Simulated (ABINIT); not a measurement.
# CdS (Greenockite): a self-consistent loop beyond G0W0, cycle by cycle, part 2 of 4

Aim: iterate the self-energy on CdS (Greenockite) and follow the gap from cycle to cycle.

ABINIT 10.8.3; PBE and many-body steps on it, plane waves. Known limits of the many-body steps: not at the basis limit; no spin-orbit coupling; coarse k mesh.

So far. Step 4 (G0W0): The gap on the mesh goes from 1.20 eV to 2.12 eV, a correction of +0.92 eV. Step 5 (Self-consistent COHSEX, cycle 1): Against G0W0 in ABINIT (3×3×2 mesh, 67 bands, screening to 87.1 eV, Godby-Needs plasmon pole), the gap moves by +0.559 eV.

The database entry behind the starting cell differs from later determinations by our own check (about 0.35 % long), so it need not match the best structure at ambient conditions.

### Step 6. Screening, 3×3×2 mesh, 67 bands, screening to 87.1 eV

This step: RPA screening on PBE, plane waves, norm-conserving pseudopotentials.

File run.abi:

```
acell 3*1.0 Angstrom
rprim 
  4.149999999997 0.000000000001 0.000000000000
  -2.074999999999 3.594005425702 0.000000000000
  0.000000000000 0.000000000000 6.737000000000
ntypat 2
znucl 48 16
natom 4
typat 1 1 2 2
xred 
  0.333333333333 0.666666666667 0.000000000000
  0.666666666667 0.333333333333 0.500000000000
  0.333333333333 0.666666666667 0.375000000000
  0.666666666667 0.333333333333 0.875000000000
pp_dirpath "pseudos"
pseudos "Cd.upf, S.upf"
ecut 47
ngkpt 3 3 2
nshiftk 1
shiftk 0 0 0
kptopt 1
chksymbreak 0
istwfk *1
occopt 1
irdwfk 1
optdriver 3
nband 67
ecuteps 3.2
inclvkb 2
awtr 1
symchi 1
gwcalctyp 27
nfreqre 1
nfreqim 0
mbpt_sciss 1.619 eV
nqptdm 1
qptdm 
  0 0 0
indata_prefix "in"
outdata_prefix "out"
tmpdata_prefix "tmp"
```

Started as:

```bash
$ OMP_NUM_THREADS=1 mpirun -n 4 abinit run.abi > log
```

Output:

```text
.Version 10.8.3 of ABINIT. v10.8.2 released Aug 2026.

 Symmetries : space group P6_3 m c (#186); Bravais hP (primitive hexag.)
[... echo of the input left out ...]
== DATASET  1 ==================================================================
-   mpi_nproc: 4, omp_nthreads: 1 (-1 if OMP is not activated)

--- !DatasetInfo
iteration_state: {dtset: 1, }
dimensions: {natom: 4, nkpt: 6, mband: 67, nsppol: 1, nspinor: 1, nspden: 1, mpw: 10458, }
cutoff_energies: {ecut:  47.0, pawecutdg:  -1.0, }
electrons: {nelect:   5.20000000E+01, charge:   0.00000000E+00, occopt:   1.00000000E+00, tsmear:   1.00000000E-02, }

 SCREENING: Calculation of the susceptibility and dielectric matrices

 Based on a program developped by R.W. Godby, V. Olevano, G. Onida, and L. Reining.
 Incorporated in ABINIT by V. Olevano, G.-M. Rignanese, and M. Torrent.
.Using double precision arithmetic ; gwpc =  8

[... cell and pseudopotentials left out ...]
--------------------------------------------------------------------------------

 ==== K-mesh for the wavefunctions ====
 Number of points in the irreducible wedge :     6
[... list of points left out ...]
 Together with 12 symmetry operations and time-reversal symmetry
 yields    18 points in the full Brillouin Zone.

 ==== Q-mesh for the screening function ====
 Number of points in the irreducible wedge :     6
[... list of points left out ...]
 Together with 12 symmetry operations and time-reversal symmetry
 yields    18 points in the full Brillouin Zone.

 setmesh: FFT mesh size selected  =    27x   27x   50
          total number of points  =        36450

 vcoul_init : cutoff-mode = AUXILIARY_FUNCTION
 q-points for optical limit:   1
     1)      0.000010    0.000020    0.000030

 Dielectric matrix will be calculated only for some
 selected q points provided by the user through the input variables
 nqptdm and qptdm

- screening: taking advantage of time-reversal symmetry
- Maximum band index for partially occupied states nbvw = 26
- Remaining bands to be divided among processors   nbcw = 41
- Number of bands treated by each node ~10

 rdqps: reading QP wavefunctions of the previous step
        looking for file in_QPS
 file not found, 1st iteration initialized with KS eigenelements

 screening : performing a first self-consistency
 update of the energies in W by a scissor operator
 applying a scissor operator of [eV] :   1.619

 Number of electrons calculated from density =   52.0000; Expected =   52.0000
 average of density, n =  0.076686
 r_s =    1.4602
 omega_plasma =   26.7124 [eV]

 calculating chi0 at frequencies [eV] :
  1    0.000000E+00    0.000000E+00

--------------------------------------------------------------------------------
  q-point number  1        q = ( 0.000000, 0.000000, 0.000000) [r.l.u.]
--------------------------------------------------------------------------------
[... chi0 elements left out ...]
 For q-point:  0.000010 0.000020 0.000030
  dielectric constant =   7.9964
  dielectric constant without local fields =   8.4912

  Average fulfillment of the sum rule on Im[epsilon] for q-point    1 :     31.97  [%]
[... wings left out ...]
== END DATASET(S) ==============================================================
================================================================================

 -outvars: echo values of variables after computation  --------
           etotal      0.0000000000E+00
            nband          67
             nkpt           6
          spgroup         186
 [... the other variables as echoed above ...]

 Calculation completed.
```

The job ended after 15 s (4 MPI ranks of Arm Neoverse V1, shared host; peak memory 1.1 GiB; 58 s of CPU time).

This step gave:

```yaml
eps_infinity_with_local_fields_on_this_mesh_along_the_program_s_q_direction: 7.996
the_same_without_local_fields: 8.491
plasma_frequency: 26.71 eV
plane_waves_in_the_screening_matrix: 185
```

This screening uses the functional's bands under a rigid shift, the mean opening of the cycle before.

### Step 7. Screening, 3×3×2 mesh, 67 bands, screening to 87.1 eV

This step: RPA screening on PBE from quasiparticle energies and orbitals, plane waves, norm-conserving pseudopotentials.

run.abi: that of step 6 with these lines changed.

```diff
@@ -34,6 +34,10 @@
 nfreqim 0
-mbpt_sciss 1.619 eV
-nqptdm 1
+irdqps 1
+nqptdm 5
 qptdm 
-  0 0 0
+  0.3333333333 0.0000000000 0.0000000000
+  0.3333333333 0.3333333333 0.0000000000
+  0.0000000000 0.0000000000 0.5000000000
+  0.3333333333 0.0000000000 0.5000000000
+  0.3333333333 0.3333333333 0.5000000000
 indata_prefix "in"
```

File mrgscr.stdin:

```
2
merged
q0_SCR
out_SCR
1
```

Started as:

```bash
$ OMP_NUM_THREADS=1 mpirun -n 4 abinit run.abi > log; mrgscr < mrgscr.stdin
```

Output:

```text
.Version 10.8.3 of ABINIT. v10.8.2 released Aug 2026.

 Symmetries : space group P6_3 m c (#186); Bravais hP (primitive hexag.)
[... echo of the input left out ...]
== DATASET  1 ==================================================================
-   mpi_nproc: 4, omp_nthreads: 1 (-1 if OMP is not activated)

--- !DatasetInfo
iteration_state: {dtset: 1, }
dimensions: {natom: 4, nkpt: 6, mband: 67, nsppol: 1, nspinor: 1, nspden: 1, mpw: 10458, }
cutoff_energies: {ecut:  47.0, pawecutdg:  -1.0, }
[...]
q-point number  1        q = ( 0.333333, 0.000000, 0.000000) [r.l.u.]
--------------------------------------------------------------------------------
[... chi0 elements left out ...]
  Average fulfillment of the sum rule on Im[epsilon] for q-point    2 :     38.11  [%]

--------------------------------------------------------------------------------
  q-point number  2        q = ( 0.333333, 0.333333, 0.000000) [r.l.u.]
--------------------------------------------------------------------------------
[... chi0 elements left out ...]
  Average fulfillment of the sum rule on Im[epsilon] for q-point    3 :     35.25  [%]

 [... 3 further q-points ...]
```

Wall time 11 s (4 MPI ranks); peak memory 0.98 GiB; 45 s of CPU time.

Numbers from this step:

```yaml
plasma_frequency: 26.71 eV
plane_waves_in_the_screening_matrix: 185
```

This screening reads the quasiparticle levels of the cycle before.

### Step 8. Self-consistent COHSEX, cycle 2

The corrected levels of the last cycle go back in.

This step: self-consistent COHSEX on PBE, plane waves, norm-conserving pseudopotentials.

run.abi: that of step 7 with these lines changed.

```diff
@@ -25,14 +25,10 @@
 irdwfk 1
-optdriver 3
+optdriver 4
 nband 67
-ecuteps 3.2
-inclvkb 2
-awtr 1
-symchi 1
 gwcalctyp 27
-nfreqre 1
-nfreqim 0
-irdqps 1
-nqptdm 5
-qptdm 
+ecutsigx 47
+symsigma 0
+nkptgw 6
+kptgw 
+  0.0000000000 0.0000000000 0.0000000000
   0.3333333333 0.0000000000 0.0000000000
@@ -42,2 +38,13 @@
   0.3333333333 0.3333333333 0.5000000000
+bdgw 
+  11 34
+  11 34
+  11 34
+  11 34
+  11 34
+  11 34
+ecuteps 3.2
+irdscr 1
+irdqps 1
+rhoqpmix 0.3
 indata_prefix "in"
```

Started as:

```bash
$ OMP_NUM_THREADS=1 mpirun -n 4 abinit run.abi > log
```

Output:

```text
.Version 10.8.3 of ABINIT. v10.8.2 released Aug 2026.

 Symmetries : space group P6_3 m c (#186); Bravais hP (primitive hexag.)
[... echo of the input left out ...]
== DATASET  1 ==================================================================
-   mpi_nproc: 4, omp_nthreads: 1 (-1 if OMP is not activated)

--- !DatasetInfo
iteration_state: {dtset: 1, }
dimensions: {natom: 4, nkpt: 6, mband: 67, nsppol: 1, nspinor: 1, nspden: 1, mpw: 10458, }
cutoff_energies: {ecut:  47.0, pawecutdg:  -1.0, }
[...]
.  kptgw no:  4; Maximum DeltaE = (  -0.079  -0.000) for band index: 23
.  kptgw no:  5; Maximum DeltaE = (  -0.084  -0.000) for band index: 23
.  kptgw no:  6; Maximum DeltaE = (  -0.078  -0.000) for band index: 21

== END DATASET(S) ==============================================================
================================================================================

 -outvars: echo values of variables after computation  --------
           etotal      0.0000000000E+00
            nband          67
             nkpt           6
          spgroup         186
 [... the other variables as echoed above ...]

 Calculation completed.
```

Wall time 71 s (4 MPI ranks); peak memory 2.5 GiB.

Numbers from this step:

```
quasiparticle gap on the mesh                         : 3.162 eV
gap of the density functional on the mesh             : 1.196 eV
k of the valence top                                  : 0, 0, 0
k of the conduction bottom                            : 0, 0, 0
least direct quasiparticle gap on the computed points : 3.162 eV
```

Against the cycle before, the gap moves by +0.487 eV.

### Step 9. Screening, 3×3×2 mesh, 67 bands, screening to 87.1 eV

This step: RPA screening on PBE, plane waves, norm-conserving pseudopotentials.

File run.abi:

```
acell 3*1.0 Angstrom
rprim 
  4.149999999997 0.000000000001 0.000000000000
  -2.074999999999 3.594005425702 0.000000000000
  0.000000000000 0.000000000000 6.737000000000
ntypat 2
znucl 48 16
natom 4
typat 1 1 2 2
xred 
  0.333333333333 0.666666666667 0.000000000000
  0.666666666667 0.333333333333 0.500000000000
  0.333333333333 0.666666666667 0.375000000000
  0.666666666667 0.333333333333 0.875000000000
pp_dirpath "pseudos"
pseudos "Cd.upf, S.upf"
ecut 47
ngkpt 3 3 2
nshiftk 1
shiftk 0 0 0
kptopt 1
chksymbreak 0
istwfk *1
occopt 1
irdwfk 1
optdriver 3
nband 67
ecuteps 3.2
inclvkb 2
awtr 1
symchi 1
gwcalctyp 27
nfreqre 1
nfreqim 0
mbpt_sciss 2.098 eV
nqptdm 1
qptdm 
  0 0 0
indata_prefix "in"
outdata_prefix "out"
tmpdata_prefix "tmp"
```

Output:

```text
.Version 10.8.3 of ABINIT. v10.8.2 released Aug 2026.

 Symmetries : space group P6_3 m c (#186); Bravais hP (primitive hexag.)
[... echo of the input left out ...]
== DATASET  1 ==================================================================
-   mpi_nproc: 4, omp_nthreads: 1 (-1 if OMP is not activated)

--- !DatasetInfo
iteration_state: {dtset: 1, }
dimensions: {natom: 4, nkpt: 6, mband: 67, nsppol: 1, nspinor: 1, nspden: 1, mpw: 10458, }
cutoff_energies: {ecut:  47.0, pawecutdg:  -1.0, }
[...]
[... chi0 elements left out ...]
 For q-point:  0.000010 0.000020 0.000030
  dielectric constant =   7.3033
  dielectric constant without local fields =   7.7548

  Average fulfillment of the sum rule on Im[epsilon] for q-point    1 :     32.80  [%]
[... wings left out ...]
== END DATASET(S) ==============================================================
================================================================================

 -outvars: echo values of variables after computation  --------
           etotal      0.0000000000E+00
            nband          67
             nkpt           6
          spgroup         186
 [... the other variables as echoed above ...]

 Calculation completed.
```

Run time: 15 s. Hardware: 4 MPI ranks; peak memory 1.1 GiB.

Numbers from this step:

```
ε∞ with local fields, on this mesh, along the program's q direction : 7.303
the same without local fields                                       : 7.755
plasma frequency                                                    : 26.71 eV
plane waves in the screening matrix                                 : 185
```

This screening uses the functional's bands under a rigid shift, the mean opening of the cycle before.

### Step 10. Screening, 3×3×2 mesh, 67 bands, screening to 87.1 eV

This step: RPA screening on PBE from quasiparticle energies and orbitals, plane waves, norm-conserving pseudopotentials.

run.abi: that of step 9 with these lines changed.

```diff
@@ -34,6 +34,10 @@
 nfreqim 0
-mbpt_sciss 2.098 eV
-nqptdm 1
+irdqps 1
+nqptdm 5
 qptdm 
-  0 0 0
+  0.3333333333 0.0000000000 0.0000000000
+  0.3333333333 0.3333333333 0.0000000000
+  0.0000000000 0.0000000000 0.5000000000
+  0.3333333333 0.0000000000 0.5000000000
+  0.3333333333 0.3333333333 0.5000000000
 indata_prefix "in"
```

mrgscr.stdin is that of step 7.

Started as:

```bash
$ OMP_NUM_THREADS=1 mpirun -n 4 abinit run.abi > log; mrgscr < mrgscr.stdin
```

Output:

```text
.Version 10.8.3 of ABINIT. v10.8.2 released Aug 2026.

 Symmetries : space group P6_3 m c (#186); Bravais hP (primitive hexag.)
[... echo of the input left out ...]
== DATASET  1 ==================================================================
-   mpi_nproc: 4, omp_nthreads: 1 (-1 if OMP is not activated)

--- !DatasetInfo
iteration_state: {dtset: 1, }
dimensions: {natom: 4, nkpt: 6, mband: 67, nsppol: 1, nspinor: 1, nspden: 1, mpw: 10458, }
cutoff_energies: {ecut:  47.0, pawecutdg:  -1.0, }
[...]
q-point number  1        q = ( 0.333333, 0.000000, 0.000000) [r.l.u.]
--------------------------------------------------------------------------------
[... chi0 elements left out ...]
  Average fulfillment of the sum rule on Im[epsilon] for q-point    2 :     38.67  [%]

--------------------------------------------------------------------------------
  q-point number  2        q = ( 0.333333, 0.333333, 0.000000) [r.l.u.]
--------------------------------------------------------------------------------
[... chi0 elements left out ...]
  Average fulfillment of the sum rule on Im[epsilon] for q-point    3 :     35.67  [%]

 [... 3 further q-points ...]
```

Wall time 11 s (4 MPI ranks); peak memory 1 GiB.

This step gave:

```
plasma frequency                    : 26.71 eV
plane waves in the screening matrix : 185
```

This screening reads the quasiparticle levels of the cycle before.

### Step 11. Self-consistent COHSEX, cycle 3

This step: self-consistent COHSEX on PBE, plane waves, norm-conserving pseudopotentials.

run.abi: that of step 10 with these lines changed.

```diff
@@ -25,14 +25,10 @@
 irdwfk 1
-optdriver 3
+optdriver 4
 nband 67
-ecuteps 3.2
-inclvkb 2
-awtr 1
-symchi 1
 gwcalctyp 27
-nfreqre 1
-nfreqim 0
-irdqps 1
-nqptdm 5
-qptdm 
+ecutsigx 47
+symsigma 0
+nkptgw 6
+kptgw 
+  0.0000000000 0.0000000000 0.0000000000
   0.3333333333 0.0000000000 0.0000000000
@@ -42,2 +38,13 @@
   0.3333333333 0.3333333333 0.5000000000
+bdgw 
+  11 34
+  11 34
+  11 34
+  11 34
+  11 34
+  11 34
+ecuteps 3.2
+irdscr 1
+irdqps 1
+rhoqpmix 0.3
 indata_prefix "in"
```

Started as:

```bash
$ OMP_NUM_THREADS=1 mpirun -n 4 abinit run.abi > log
```

Output:

```text
.Version 10.8.3 of ABINIT. v10.8.2 released Aug 2026.

 Symmetries : space group P6_3 m c (#186); Bravais hP (primitive hexag.)
[... echo of the input left out ...]
== DATASET  1 ==================================================================
-   mpi_nproc: 4, omp_nthreads: 1 (-1 if OMP is not activated)

--- !DatasetInfo
iteration_state: {dtset: 1, }
dimensions: {natom: 4, nkpt: 6, mband: 67, nsppol: 1, nspinor: 1, nspden: 1, mpw: 10458, }
cutoff_energies: {ecut:  47.0, pawecutdg:  -1.0, }
[...]
.  kptgw no:  4; Maximum DeltaE = (   0.098   0.000) for band index: 10
.  kptgw no:  5; Maximum DeltaE = (   0.098  -0.000) for band index:  8
.  kptgw no:  6; Maximum DeltaE = (   0.100  -0.000) for band index:  6

== END DATASET(S) ==============================================================
================================================================================

 -outvars: echo values of variables after computation  --------
           etotal      0.0000000000E+00
            nband          67
             nkpt           6
          spgroup         186
 [... the other variables as echoed above ...]

 Calculation completed.
```

Run time: 70 s. Hardware: 4 MPI ranks; peak memory 2.5 GiB.

Numbers from this step:

```
quasiparticle gap on the mesh                         : 3.242 eV
gap of the density functional on the mesh             : 1.196 eV
k of the valence top                                  : 0, 0, 0
k of the conduction bottom                            : 0, 0, 0
least direct quasiparticle gap on the computed points : 3.242 eV
```

Against the cycle before, the gap moves by +0.080 eV.

### Step 12. Screening, 3×3×2 mesh, 67 bands, screening to 87.1 eV

This step: RPA screening on PBE, plane waves, norm-conserving pseudopotentials.

File run.abi:

```
acell 3*1.0 Angstrom
rprim 
  4.149999999997 0.000000000001 0.000000000000
  -2.074999999999 3.594005425702 0.000000000000
  0.000000000000 0.000000000000 6.737000000000
ntypat 2
znucl 48 16
natom 4
typat 1 1 2 2
xred 
  0.333333333333 0.666666666667 0.000000000000
  0.666666666667 0.333333333333 0.500000000000
  0.333333333333 0.666666666667 0.375000000000
  0.666666666667 0.333333333333 0.875000000000
pp_dirpath "pseudos"
pseudos "Cd.upf, S.upf"
ecut 47
ngkpt 3 3 2
nshiftk 1
shiftk 0 0 0
kptopt 1
chksymbreak 0
istwfk *1
occopt 1
irdwfk 1
optdriver 3
nband 67
ecuteps 3.2
inclvkb 2
awtr 1
symchi 1
gwcalctyp 27
nfreqre 1
nfreqim 0
mbpt_sciss 2.176 eV
nqptdm 1
qptdm 
  0 0 0
indata_prefix "in"
outdata_prefix "out"
tmpdata_prefix "tmp"
```

Output:

```text
.Version 10.8.3 of ABINIT. v10.8.2 released Aug 2026.

 Symmetries : space group P6_3 m c (#186); Bravais hP (primitive hexag.)
[... echo of the input left out ...]
== DATASET  1 ==================================================================
-   mpi_nproc: 4, omp_nthreads: 1 (-1 if OMP is not activated)

--- !DatasetInfo
iteration_state: {dtset: 1, }
dimensions: {natom: 4, nkpt: 6, mband: 67, nsppol: 1, nspinor: 1, nspden: 1, mpw: 10458, }
cutoff_energies: {ecut:  47.0, pawecutdg:  -1.0, }
[...]
[... chi0 elements left out ...]
 For q-point:  0.000010 0.000020 0.000030
  dielectric constant =   7.2058
  dielectric constant without local fields =   7.6509

  Average fulfillment of the sum rule on Im[epsilon] for q-point    1 :     32.94  [%]
[... wings left out ...]
== END DATASET(S) ==============================================================
================================================================================

 -outvars: echo values of variables after computation  --------
           etotal      0.0000000000E+00
            nband          67
             nkpt           6
          spgroup         186
 [... the other variables as echoed above ...]

 Calculation completed.
```

The job ended after 15 s (4 MPI ranks; peak memory 1.1 GiB; 58 s of CPU time).

This step gave:

```yaml
eps_infinity_with_local_fields_on_this_mesh_along_the_program_s_q_direction: 7.206
the_same_without_local_fields: 7.651
plasma_frequency: 26.71 eV
plane_waves_in_the_screening_matrix: 185
```

This screening uses the functional's bands under a rigid shift, the mean opening of the cycle before.

### Step 13. Screening, 3×3×2 mesh, 67 bands, screening to 87.1 eV

This step: RPA screening on PBE from quasiparticle energies and orbitals, plane waves, norm-conserving pseudopotentials.

run.abi: that of step 12 with these lines changed.

```diff
@@ -34,6 +34,10 @@
 nfreqim 0
-mbpt_sciss 2.176 eV
-nqptdm 1
+irdqps 1
+nqptdm 5
 qptdm 
-  0 0 0
+  0.3333333333 0.0000000000 0.0000000000
+  0.3333333333 0.3333333333 0.0000000000
+  0.0000000000 0.0000000000 0.5000000000
+  0.3333333333 0.0000000000 0.5000000000
+  0.3333333333 0.3333333333 0.5000000000
 indata_prefix "in"
```

mrgscr.stdin is that of step 10.

Started as:

```bash
$ OMP_NUM_THREADS=1 mpirun -n 4 abinit run.abi > log; mrgscr < mrgscr.stdin
```

Output:

```text
.Version 10.8.3 of ABINIT. v10.8.2 released Aug 2026.

 Symmetries : space group P6_3 m c (#186); Bravais hP (primitive hexag.)
[... echo of the input left out ...]
== DATASET  1 ==================================================================
-   mpi_nproc: 4, omp_nthreads: 1 (-1 if OMP is not activated)

--- !DatasetInfo
iteration_state: {dtset: 1, }
dimensions: {natom: 4, nkpt: 6, mband: 67, nsppol: 1, nspinor: 1, nspden: 1, mpw: 10458, }
cutoff_energies: {ecut:  47.0, pawecutdg:  -1.0, }
[...]
q-point number  1        q = ( 0.333333, 0.000000, 0.000000) [r.l.u.]
--------------------------------------------------------------------------------
[... chi0 elements left out ...]
  Average fulfillment of the sum rule on Im[epsilon] for q-point    2 :     38.81  [%]

--------------------------------------------------------------------------------
  q-point number  2        q = ( 0.333333, 0.333333, 0.000000) [r.l.u.]
--------------------------------------------------------------------------------
[... chi0 elements left out ...]
  Average fulfillment of the sum rule on Im[epsilon] for q-point    3 :     35.77  [%]

 [... 3 further q-points ...]
```

Wall time 11 s (4 MPI ranks); peak memory 1 GiB; 45 s of CPU time.

Numbers from this step:

```
plasma frequency                    : 26.71 eV
plane waves in the screening matrix : 185
```

This screening reads the quasiparticle levels of the cycle before.

(Continued in part 3 of 4.)

[Paths, hosts, dates, memory and timing lines, banners, echoed tables and standing remarks are left out of the program output.]

[Logs are printed without paths, hosts, clocks, repeated set-up lines and the standing remarks that a program may print on its own settings, such as how far it seeks lower states.]

[Runs of the session that timed out or met a known fault of the program may be left out.]

[Hosts, paths, dates, database ids (printed as entryN), source tags and the programs' standing remarks are cut or masked in the printed files.]

[G0W0 gaps are taken among the corrected bands and points alone; a level outside them can change the order at an edge.]

[Where the unnamed code stands beside ABINIT at settings called matched, ABINIT's density can come from a denser mesh and the files from another edition; pairs whose starting gaps differed by over 0.03 eV were left out, so agreement reads better than it is.]
